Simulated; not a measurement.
**Surface bands of Zn(0001), 11 layers**

Aim: the slab bands of Zn(0001), 11 layers, with their weight on the outer layers.

Method: plane-wave DFT, PBE, built-in PAW, in the first sound run; inputs show where later runs differ.

## (1) The structure

The cell holds 11 atoms: 11 Zn. Cell: a = 2.660 Å, b = 2.660 Å, c = 42.685 Å, α = 90.0°, β = 90.0°, γ = 60.0°. Vacuum lies along c.

## (2) Relaxing the slab

The structure is relaxed first, because levels and dipoles at a surface follow the positions of the outer atoms.

The input, input.yaml:

```yaml
crystal:
  lattice:
    - [2.66, 0.0, 0.0]
    - [1.33, 2.3036275741, 0.0]
    - [0.0, 0.0, 42.6848]
  atoms:
    - { symbol: Zn, position: [0.0, 0.0, 0.2108478896] }
    - { symbol: Zn, position: [0.6666666667, 0.6666666667, 0.2686783117] }
    - { symbol: Zn, position: [0.0, 0.0, 0.3265087338] }
    - { symbol: Zn, position: [0.6666666667, 0.6666666667, 0.3843391559] }
    - { symbol: Zn, position: [0.0, 0.0, 0.4421695779] }
    - { symbol: Zn, position: [0.6666666667, 0.6666666667, 0.5] }
    - { symbol: Zn, position: [0.0, 0.0, 0.5578304221] }
    - { symbol: Zn, position: [0.6666666667, 0.6666666667, 0.6156608441] }
    - { symbol: Zn, position: [0.0, 0.0, 0.6734912662] }
    - { symbol: Zn, position: [0.6666666667, 0.6666666667, 0.7313216883] }
    - { symbol: Zn, position: [0.0, 0.0, 0.7891521104] }
kpoints:
  mp_grid: { grid: [18, 18, 1] }
hamiltonian:
  xc: pbe
scf:
  occupations: { method: fermi_dirac, width: 0.1 }
  convergence: { dr2_threshold: 1.0e-08 }
efield:
  axis: 3
  dipole_correction: true
  ramp_position: 0.97
  ramp_width: 0.06
relax:
  f_tol: 0.01
  max_steps: 60
  constraints: [{ sites: [3, 4, 5, 6, 7] }]
output:
  write_potential: true
  write_density: true
  volumetric_format: npy
```

On the command line:

```
$ dft run input.yaml --threads 4 --pin off --max-ram 12288MiB --backend cpu --events-out ev --progress --plain --runs-dir out
```

Numbers of over 12 decimals in the logs are rounded to 6 here.

Log:

```text
Engine: dft, aarch64-unknown-linux-gnu
Pseudopotentials: kind: paw
Pseudopotential: Zn, paw, valence charge 12, recommended cutoff 420 eV (normal), Zn.paw
Functional definition: PBE
  parameter kappa = 0.804
  parameter beta = 0.066725
  exchange = pbe_x(kappa = kappa, mu = beta*pi^2/3)
  correlation = pbe_c(beta = beta)
Crystal: 11 atoms, lattice volume = 261.557 Å³
Basis set: ecut = 420 eV, 5189 PW (Γ), exchange–correlation on 36×36×576 points (8 copies of the dense FFT grid, shifted against one another)
Bands: 80, of which v1, the nominal top of the filled ones, is band 66 counted from 1 (65 counted from 0)
Symmetry: 6 space group operations
k-points: 37 of 324 (time reversal used)
Non-local potential: Zn, projectors of the file, l = 0: 2, l = 1: 2, l = 2: 3, l = 3: 1
PAW form: soft (Blöchl's): semilocal exchange-correlation on the pseudo side does not see the compensation charge
PAW one-centre angular grid: Zn, 590 points (default); XC on 64 Gauss nodes
Initial density: superposition of atomic densities (neutral atoms: chi_scale 0, normalization atom), corrected by the library's trained network
Initial wavefunctions: pseudopotential atomic-orbital guess
Functional: x = pbe(κ = 0.804, μ = 0.219515), c = pbe(β = 0.066725)
SCF iter   1: F=—  HF=-36509.133759 eV  |F-HF|=—  |Δ(HF+E_count)|=         —  Δρ=2.04e-3  dr2=8.55e-1  ethr=1.77e-3  p=0.000 e·Å  D=1.76e-13 V/Å  ΔV_dip=-0.00 eV  dr2_dipole=3.63e-8  V_vac-E_F(+/−)=4.13/4.13 eV  ⟨swp⟩=13.2  Hψ=17320  notcnv=0  defer=57
efield: sawtooth ramp at fractional position 0.9700 (set: `efield.ramp_position`, or a place that a band, a saddle search or an elastic batch's reference lends), width 0.0600; the density the first Hamiltonian is built on has a dipole p = 0.000 e·Å; the dipole correction subtracts the counter field D = 1.76e-13 V/Å, which shifts the + side's vacuum level by -0.00 eV against the − side's; the planar-averaged density in the ramp window peaks in size at 2.7e-5 e/Å³
preconditioner: auto → LDOS  [metal: Δε(μ)=0.034 eV  Ē_g=10.729 eV  σ=0.100 eV  W_gap=0.09  n_scr=32 (ndim 8)  ℏωp=26.4 eV  f_vac=0.346  D(μ)=2.72/eV (n_scr^D=18)  β→1.0]
SCF iter   2: F=—  HF=-36509.123944 eV  |F-HF|=—  |Δ(HF+E_count)|=   9.81e-3  Δρ=1.59e-3  dr2=1.44e-2  ethr=6.47e-4  p=0.000 e·Å  D=4.75e-6 V/Å  ΔV_dip=-0.00 eV  dr2_dipole=2.77e-9  V_vac-E_F(+/−)=4.10/4.10 eV  ⟨swp⟩=2.0  Hψ=3604  notcnv=0  defer=80
SCF iter   3: F=—  HF=-36509.122728 eV  |F-HF|=—  |Δ(HF+E_count)|=   1.22e-3  Δρ=1.25e-3  dr2=3.24e-3  ethr=1.09e-5  p=0.000 e·Å  D=5.62e-7 V/Å  ΔV_dip=-0.00 eV  dr2_dipole=6.39e-10  V_vac-E_F(+/−)=4.09/4.09 eV  ⟨swp⟩=2.3  Hψ=5835  notcnv=0  defer=80
SCF iter   4: F=—  HF=-36509.121612 eV  |F-HF|=—  |Δ(HF+E_count)|=   1.12e-3  Δρ=2.53e-4  dr2=4.55e-4  ethr=2.45e-6  p=0.000 e·Å  D=1.30e-6 V/Å  ΔV_dip=-0.00 eV  dr2_dipole=1.12e-10  V_vac-E_F(+/−)=4.09/4.09 eV  ⟨swp⟩=2.0  Hψ=5260  notcnv=0  defer=80
SCF iter   5: F=—  HF=-36509.121517 eV  |F-HF|=—  |Δ(HF+E_count)|=   9.44e-5  Δρ=3.99e-5  dr2=2.99e-5  ethr=3.45e-7  p=0.000 e·Å  D=1.32e-6 V/Å  ΔV_dip=-0.00 eV  dr2_dipole=1.10e-13  V_vac-E_F(+/−)=4.09/4.09 eV  ⟨swp⟩=2.1  Hψ=5192  notcnv=0  defer=80
SCF iter   6: F=—  HF=-36509.121488 eV  |F-HF|=—  |Δ(HF+E_count)|=   2.87e-5  Δρ=1.38e-5  dr2=2.65e-6  ethr=2.26e-8  p=0.000 e·Å  D=6.12e-7 V/Å  ΔV_dip=-0.00 eV  dr2_dipole=1.70e-14  V_vac-E_F(+/−)=4.10/4.10 eV  ⟨swp⟩=2.4  Hψ=5298  notcnv=0  defer=80
SCF iter   7: F=—  HF=-36509.121556 eV  |F-HF|=—  |Δ(HF+E_count)|=   6.76e-5  Δρ=1.13e-5  dr2=2.87e-7  ethr=2.01e-9  p=0.000 e·Å  D=2.24e-7 V/Å  ΔV_dip=-0.00 eV  dr2_dipole=1.65e-11  V_vac-E_F(+/−)=4.10/4.10 eV  ⟨swp⟩=2.0  Hψ=5105  notcnv=0  defer=73
SCF iter   8: F=—  HF=-36509.121556 eV  |F-HF|=—  |Δ(HF+E_count)|=   4.14e-8  Δρ=2.08e-6  dr2=1.33e-8  ethr=2.17e-10  p=0.000 e·Å  D=1.57e-7 V/Å  ΔV_dip=-0.00 eV  dr2_dipole=1.31e-13  V_vac-E_F(+/−)=4.10/4.10 eV  ⟨swp⟩=2.1  Hψ=5257  notcnv=0  defer=73
SCF iter   9: F=-36509.121556 eV  HF=-36509.121556 eV  |F-HF|=5.06e-9  |Δ(HF+E_count)|=   1.38e-8  Δρ=8.02e-7  dr2=2.08e-9  ethr=7.58e-12  p=0.000 e·Å  D=7.63e-8 V/Å  ΔV_dip=-0.00 eV  dr2_dipole=4.96e-13  V_vac-E_F(+/−)=4.10/4.10 eV  ⟨swp⟩=9.9  Hψ=23943  notcnv=0
SCF 1 converged in 9 iterations: F = -36509.121556 eV  dr2 = 2.08e-9
  greatest PAW one-centre occupation: 0.982 electrons in one spin orbital (limit 2), on the Zn atom at site 0 (counted from 0), in its partial waves of l = 2
relax step   1: F+E_penalty+E_count = -36509.12155611 eV  Δ(F+E_penalty+E_count) = +0.000e0 eV  max|allowed force component| = 3.904e-2 eV/Å  Δτ_max = 0.0000 Å  (9 SCF iters, accepted)
Initial density: handed on by an earlier stage of this run
Initial wavefunctions: those handed on with the density
iter 1 solved again at ethr=6.33e-6 eV; its pass at ethr=3.10e-3 eV (dr2=8.36e-3 eV) is discarded
SCF iter   1: F=—  HF=-36509.123739 eV  |F-HF|=—  |Δ(HF+E_count)|=         —  Δρ=7.32e-4  dr2=1.20e-3  ethr=6.33e-6  p=0.000 e·Å  D=7.63e-8 V/Å  ΔV_dip=-0.00 eV  dr2_dipole=1.10e-13  V_vac-E_F(+/−)=4.10/4.10 eV  ⟨swp⟩=2.3  Hψ=10166  notcnv=0  defer=89
efield: sawtooth ramp at fractional position 0.9700 (set: `efield.ramp_position`, or a place that a band, a saddle search or an elastic batch's reference lends), width 0.0600; the density the first Hamiltonian is built on has a dipole p = 0.000 e·Å; the dipole correction subtracts the counter field D = 7.63e-8 V/Å, which shifts the + side's vacuum level by -0.00 eV against the − side's; the planar-averaged density in the ramp window peaks in size at 2.3e-6 e/Å³
preconditioner: auto → LDOS  [metal: Δε(μ)=0.033 eV  Ē_g=10.717 eV  σ=0.100 eV  W_gap=0.08  n_scr=32 (ndim 8)  ℏωp=26.4 eV  f_vac=0.343  D(μ)=2.55/eV (n_scr^D=18)  β→1.0]
SCF iter   2: F=—  HF=-36509.123776 eV  |F-HF|=—  |Δ(HF+E_count)|=   3.69e-5  Δρ=3.45e-4  dr2=6.99e-4  ethr=9.12e-7  p=-0.000 e·Å  D=-1.81e-7 V/Å  ΔV_dip=0.00 eV  dr2_dipole=5.03e-12  V_vac-E_F(+/−)=4.09/4.09 eV  ⟨swp⟩=2.0  Hψ=5336  notcnv=0  defer=89
SCF iter   3: F=—  HF=-36509.123686 eV  |F-HF|=—  |Δ(HF+E_count)|=   9.04e-5  Δρ=1.97e-4  dr2=7.84e-5  ethr=5.29e-7  p=-0.000 e·Å  D=-1.09e-7 V/Å  ΔV_dip=0.00 eV  dr2_dipole=1.46e-12  V_vac-E_F(+/−)=4.09/4.09 eV  ⟨swp⟩=2.0  Hψ=5182  notcnv=0  defer=89
SCF iter   4: F=—  HF=-36509.123640 eV  |F-HF|=—  |Δ(HF+E_count)|=   4.57e-5  Δρ=1.23e-4  dr2=2.25e-5  ethr=5.94e-8  p=-0.000 e·Å  D=-5.48e-8 V/Å  ΔV_dip=0.00 eV  dr2_dipole=6.25e-14  V_vac-E_F(+/−)=4.09/4.09 eV  ⟨swp⟩=3.1  Hψ=6215  notcnv=0  defer=89
SCF iter   5: F=—  HF=-36509.123634 eV  |F-HF|=—  |Δ(HF+E_count)|=   5.97e-6  Δρ=4.39e-5  dr2=3.53e-6  ethr=1.71e-8  p=-0.000 e·Å  D=-3.10e-8 V/Å  ΔV_dip=0.00 eV  dr2_dipole=1.91e-12  V_vac-E_F(+/−)=4.09/4.09 eV  ⟨swp⟩=2.0  Hψ=4963  notcnv=0  defer=89
SCF iter   6: F=—  HF=-36509.123701 eV  |F-HF|=—  |Δ(HF+E_count)|=   6.71e-5  Δρ=1.23e-5  dr2=2.68e-7  ethr=2.67e-9  p=-0.000 e·Å  D=-1.46e-8 V/Å  ΔV_dip=0.00 eV  dr2_dipole=5.95e-14  V_vac-E_F(+/−)=4.09/4.09 eV  ⟨swp⟩=2.0  Hψ=5268  notcnv=0  defer=89
SCF iter   7: F=—  HF=-36509.123701 eV  |F-HF|=—  |Δ(HF+E_count)|=   3.06e-8  Δρ=3.29e-6  dr2=1.79e-8  ethr=2.03e-10  p=-0.000 e·Å  D=-4.12e-10 V/Å  ΔV_dip=0.00 eV  dr2_dipole=3.15e-13  V_vac-E_F(+/−)=4.09/4.09 eV  ⟨swp⟩=2.1  Hψ=5367  notcnv=0  defer=89
SCF iter   8: F=-36509.123701 eV  HF=-36509.123701 eV  |F-HF|=6.69e-10  |Δ(HF+E_count)|=  6.11e-10  Δρ=9.17e-7  dr2=1.29e-9  ethr=7.58e-12  p=-0.000 e·Å  D=-1.48e-9 V/Å  ΔV_dip=0.00 eV  dr2_dipole=3.76e-14  V_vac-E_F(+/−)=4.09/4.09 eV  ⟨swp⟩=10.4  Hψ=25188  notcnv=0
SCF 2 converged in 8 iterations: F = -36509.123701 eV  dr2 = 1.29e-9
  greatest PAW one-centre occupation: 0.982 electrons in one spin orbital (limit 2), on the Zn atom at site 10 (counted from 0), in its partial waves of l = 2
relax step   2: F+E_penalty+E_count = -36509.12370106 eV  Δ(F+E_penalty+E_count) = -2.145e-3 eV  max|allowed force component| = 1.498e-2 eV/Å  Δτ_max = 0.0378 Å  (8 SCF iters, accepted)
SCF iter   1: F=—  HF=-36509.124608 eV  |F-HF|=—  |Δ(HF+E_count)|=         —  Δρ=9.94e-4  dr2=2.15e-3  ethr=1.61e-5  p=-0.000 e·Å  D=-1.48e-9 V/Å  ΔV_dip=0.00 eV  dr2_dipole=1.31e-11  V_vac-E_F(+/−)=4.10/4.10 eV  ⟨swp⟩=6.0  Hψ=10441  notcnv=0  defer=88
efield: sawtooth ramp at fractional position 0.9700 (set: `efield.ramp_position`, or a place that a band, a saddle search or an elastic batch's reference lends), width 0.0600; the density the first Hamiltonian is built on has a dipole p = -0.000 e·Å; the dipole correction subtracts the counter field D = -1.48e-9 V/Å, which shifts the + side's vacuum level by +0.00 eV against the − side's; the planar-averaged density in the ramp window peaks in size at 3.3e-6 e/Å³
preconditioner: auto → LDOS  [metal: Δε(μ)=0.031 eV  Ē_g=10.701 eV  σ=0.100 eV  W_gap=0.08  n_scr=32 (ndim 8)  ℏωp=26.4 eV  f_vac=0.342  D(μ)=2.52/eV (n_scr^D=16)  β→1.0]
SCF iter   2: F=—  HF=-36509.124632 eV  |F-HF|=—  |Δ(HF+E_count)|=   2.46e-5  Δρ=4.39e-4  dr2=1.37e-3  ethr=1.63e-6  p=-0.000 e·Å  D=-4.71e-7 V/Å  ΔV_dip=0.00 eV  dr2_dipole=1.23e-11  V_vac-E_F(+/−)=4.09/4.09 eV  ⟨swp⟩=2.0  Hψ=5818  notcnv=0  defer=84
SCF iter   3: F=—  HF=-36509.124460 eV  |F-HF|=—  |Δ(HF+E_count)|=   1.73e-4  Δρ=2.05e-4  dr2=9.28e-5  ethr=1.04e-6  p=-0.000 e·Å  D=-2.29e-7 V/Å  ΔV_dip=0.00 eV  dr2_dipole=1.32e-12  V_vac-E_F(+/−)=4.09/4.09 eV  ⟨swp⟩=2.0  Hψ=5164  notcnv=0  defer=84
SCF iter   4: F=—  HF=-36509.124442 eV  |F-HF|=—  |Δ(HF+E_count)|=   1.74e-5  Δρ=2.11e-4  dr2=6.80e-5  ethr=7.03e-8  p=-0.000 e·Å  D=-8.09e-8 V/Å  ΔV_dip=0.00 eV  dr2_dipole=3.26e-12  V_vac-E_F(+/−)=4.09/4.09 eV  ⟨swp⟩=3.4  Hψ=6897  notcnv=0  defer=84
SCF iter   5: F=—  HF=-36509.124417 eV  |F-HF|=—  |Δ(HF+E_count)|=   2.50e-5  Δρ=6.53e-5  dr2=7.79e-6  ethr=5.15e-8  p=-0.000 e·Å  D=-4.24e-8 V/Å  ΔV_dip=0.00 eV  dr2_dipole=2.04e-13  V_vac-E_F(+/−)=4.09/4.09 eV  ⟨swp⟩=2.0  Hψ=4879  notcnv=0  defer=84
SCF iter   6: F=—  HF=-36509.124482 eV  |F-HF|=—  |Δ(HF+E_count)|=   6.45e-5  Δρ=1.46e-5  dr2=3.65e-7  ethr=5.90e-9  p=-0.000 e·Å  D=-2.11e-8 V/Å  ΔV_dip=0.00 eV  dr2_dipole=1.86e-15  V_vac-E_F(+/−)=4.09/4.09 eV  ⟨swp⟩=2.0  Hψ=5243  notcnv=0  defer=84
SCF iter   7: F=—  HF=-36509.124482 eV  |F-HF|=—  |Δ(HF+E_count)|=   9.88e-8  Δρ=3.13e-6  dr2=1.74e-8  ethr=2.77e-10  p=-0.000 e·Å  D=-3.15e-9 V/Å  ΔV_dip=0.00 eV  dr2_dipole=1.37e-13  V_vac-E_F(+/−)=4.09/4.09 eV  ⟨swp⟩=2.1  Hψ=5332  notcnv=0  defer=84
SCF iter   8: F=-36509.124482 eV  HF=-36509.124482 eV  |F-HF|=1.47e-9  |Δ(HF+E_count)|=   2.60e-9  Δρ=1.08e-6  dr2=1.90e-9  ethr=7.58e-12  p=0.000 e·Å  D=1.45e-9 V/Å  ΔV_dip=-0.00 eV  dr2_dipole=3.54e-16  V_vac-E_F(+/−)=4.09/4.09 eV  ⟨swp⟩=10.5  Hψ=25576  notcnv=0
SCF 3 converged in 8 iterations: F = -36509.124482 eV  dr2 = 1.90e-9
relax step   3: F+E_penalty+E_count = -36509.12448189 eV  Δ(F+E_penalty+E_count) = -7.808e-4 eV  max|allowed force component| = 3.062e-4 eV/Å  Δτ_max = 0.0456 Å  (8 SCF iters, accepted)
NSCF: frozen V_eff on 37 k-points
the band table was solved once a step of the walk had ended and its energy, with any forces and stress, was formed, with the checks that follow a solve (13934 applications of the Hamiltonian). They found nothing against the state; the energy, forces and stress were not computed again (output.eigenvalues in the input reference)
WARN: The output density's exchange-correlation potential varies sharply where the density is thin. Do not read a vacuum level from v_tot or v_xc, or from such a field of the output density. On a cell that repeats whose density bears no net charge and no dipole along the vacuum's axis use v_es (v_loc + v_h of the components); under efield.dipole_correction with no amplitude use v_es + v_field, which holds any externa [...]
SCF converged after 8 iterations
Free energy (F): -36509.124482 eV
Harris-Foulkes:  -36509.124482 eV  (|F-HF|=1.47e-9)
Internal energy: -36509.042126 eV  (E = F + TS)
E sigma→0 (E₀):  -36509.083304 eV
Entropy (-TS):   -0.082356 eV (-7.487 meV/atom)
Fermi energy:    5.598180 eV
Dipole field:    D = 0.000000 V/Å  (p = 0.000000 e·Å, saw-weighted, corrected)
Work function:   Φ+ = 4.0915 eV   Φ− = 4.0915 eV
Levels:          The Fermi level and band energies are counted from a zero that moves with the ramp; work functions are not
--- Per-component energies (eV) ---
  E_band       = -178.501020
  E_kinetic    = 1439.197094
  E_local      = -257176.396263  (includes V_loc(G=0)·N_el)
  E_nonlocal   = 6715.307414
  E_hartree    = 126864.502950
  E_xc         = -1513.682989
  E_vxc        = -577.122461  (∫ρ·V_xc dr)
  E_paw        = -20072.352429  (= ΣΔE_a)
  E_vpaw       = -4308.488128  (= ΣTr[D̂ρ^β])
  E_aug_tail   = -0.004049  (compensation charges beyond the density's cutoff)
  E_efield     = 0.000000  (sawtooth field / dipole correction)
  E_vefield    = -0.000000  (∫n·V_field dr)
  E_ewald      = 107234.386145
  E_smearing   = -0.082356  (= −TS)
  E_closure    = 0.000000  (closes the sum)
  Σ components = -36509.124482   (vs F -36509.124482, Δ=0.00e0)
--- Forces (eV/Å), atoms counted from 1 ---
  atom   1  Zn     0.00000000     0.00000000    -0.00030615
  atom   2  Zn     0.00000000     0.00000000    -0.00005124
  atom   3  Zn    -0.00000000    -0.00000000    -0.00006152
  atom   4  Zn    -0.00000000     0.00000000    -0.07051127
  atom   5  Zn     0.00000000     0.00000000     0.00412602
  atom   6  Zn     0.00000000     0.00000000     0.00000000
  atom   7  Zn     0.00000000     0.00000000    -0.00412599
  atom   8  Zn    -0.00000000     0.00000000     0.07051124
  atom   9  Zn    -0.00000000     0.00000000     0.00006156
  atom  10  Zn    -0.00000000     0.00000000     0.00005135
  atom  11  Zn    -0.00000000     0.00000000     0.00030601
  max |Σ_I F_I| component: 1.31e-8 eV/Å
--- Band table (eV; the first three rows and the last of 37) ---
  k-point 0: bands = [... 62 lower, -0.9523, -0.1992, 0.6525, 1.7377, 2.4702, 3.7790, 4.9710, 6.2565, ... 10 higher]
  k-point 1: bands = [... 62 lower, -0.8286, -0.0949, 0.7492, 1.8114, 2.5949, 3.8726, 5.0622, 6.3448, ... 10 higher]
  k-point 2: bands = [... 62 lower, -0.5489, 0.1820, 1.0166, 2.0266, 2.9576, 4.1558, 5.3360, 6.6095, ... 10 higher]
  k-point 36: bands = [... 62 lower, 6.0185, 6.2249, 6.2408, 6.2719, 6.4484, 6.5925, 6.8624, 6.9226, ... 10 higher]
--- Relaxed structure (3 steps of the walk, 3 accepted, 0 SCFs on fresh bases) ---
  F+E_penalty+E_count = -36509.12448189 eV   max|allowed force component| = 3.062e-4 eV/Å
  atoms:
    - { symbol: Zn, position: [0, 0, 0.208893] }
    - { symbol: Zn, position: [0.666667, 0.666667, 0.267415] }
    - { symbol: Zn, position: [0, 0, 0.325370] }
    - { symbol: Zn, position: [0.666667, 0.666667, 0.3843391559] }
    - { symbol: Zn, position: [0.0, 0.0, 0.4421695779] }
    - { symbol: Zn, position: [0.666667, 0.666667, 0.500000] }
    - { symbol: Zn, position: [0.0, 0.0, 0.557830] }
    - { symbol: Zn, position: [0.666667, 0.666667, 0.615661] }
    - { symbol: Zn, position: [0, 0, 0.674630] }
    - { symbol: Zn, position: [0.666667, 0.666667, 0.732585] }
    - { symbol: Zn, position: [0, 0, 0.791107] }
```

Elapsed: 79 s, on 4 threads of Arm Neoverse V1, shared host; peak memory 1.1 GiB; 5.2 min of CPU time.

Relaxation path:

| step | energy less that of the first step (eV) | largest force component (eV/Å) |
| --- | --- | --- |
| 1 | 0.0000 | 0.0390 |
| 2 | -0.0021 | 0.0150 |
| 3 | -0.0029 | 0.0003 |

The run keeps the 6 symmetry operations that it works with, so distortions that break them were not tested.

The atoms that moved most (Å):

| atom | dx | dy | dz | length |
| --- | --- | --- | --- | --- |
| Zn11 | 0.000 | 0.000 | 0.083 | 0.083 |
| Zn1 | 0.000 | 0.000 | -0.083 | 0.083 |
| Zn2 | 0.000 | 0.000 | -0.054 | 0.054 |
| Zn10 | 0.000 | 0.000 | 0.054 | 0.054 |
| Zn3 | 0.000 | 0.000 | -0.049 | 0.049 |
| Zn9 | 0.000 | 0.000 | 0.049 | 0.049 |

Numbers from this step:

```
energy at zero smearing   : -36509.0833 eV
work function, upper face : 4.092 eV
```

The relaxation took 3 steps and lowered the energy by 0.0029 eV; the largest force on the free atoms ends at 3.1e-4 eV/Å.

The work function of the upper face is 4.09 eV.

(Part 1 of 3 ends here.)

[Logs are printed without paths, hosts, clocks, repeated set-up lines and the standing remarks that a program may print on its own settings, such as how far it seeks lower states.]

[Hosts, paths, dates, database ids (printed as entryN), source tags and the programs' standing remarks are cut or masked in the printed files.]

[Maps of the electrostatic potential energy from the program leave out the sawtooth potential of an applied field or a dipole correction, so their vacuum need not be flat; planar profiles and work functions include it.]
